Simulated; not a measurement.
A hypothetical structure for CdCu2S2. The structure is trigonal, space group P-3m1 (No. 164). Conventional cell: a = 3.800 Å, b = 3.800 Å, c = 6.467 Å, α = 90.00°, β = 90.00°, γ = 120.00°. Nearest to Cd lie 6 S at 2.72 Å. Nearest to Cu lie 4 S at 2.31 to 2.39 Å and 3 Cu at 2.58 Å. S has 4 Cu at 2.31 to 2.39 Å and 3 Cd at 2.72 Å nearest. Farther neighbours and most contacts between anions are not listed. The calculation used DFT, PBEsol, plane-wave PAW, default files, scalar-relativistic, ferromagnetic start, cell and ions relaxed at zero pressure, with cutoff 420 eV, 8×8×4 k-mesh, Fermi-Dirac occupations, smearing width 0.05 eV, collinear spin, starting moments 0 0.6 0.6 0 0 μB. The space group, relaxed is P-3m1, the conventional cell is a = 3.800, b = 3.800, c = 6.467 Å; α = 90.0°, β = 90.0°, γ = 120.0° and the volume per atom is 16.17 Å³ (guess 17.41). The total moment is 0.00 μB in the cell of 5 atoms. It took 1 run, 15 s in all on 4 threads of Intel Xeon 6975P-C (Granite Rapids), shared host (the runs of this entry). CdCu2S2 relaxes to P-3m1 with a = 3.800, b = 3.800 and c = 6.467 Å. The guessed volume was 8 % too large. The program's warnings: filled band counts differ across k points and seeded moment not kept.

[Hosts, paths, dates, database ids (printed as entryN), source tags and the programs' standing remarks are cut or masked in the printed files.]
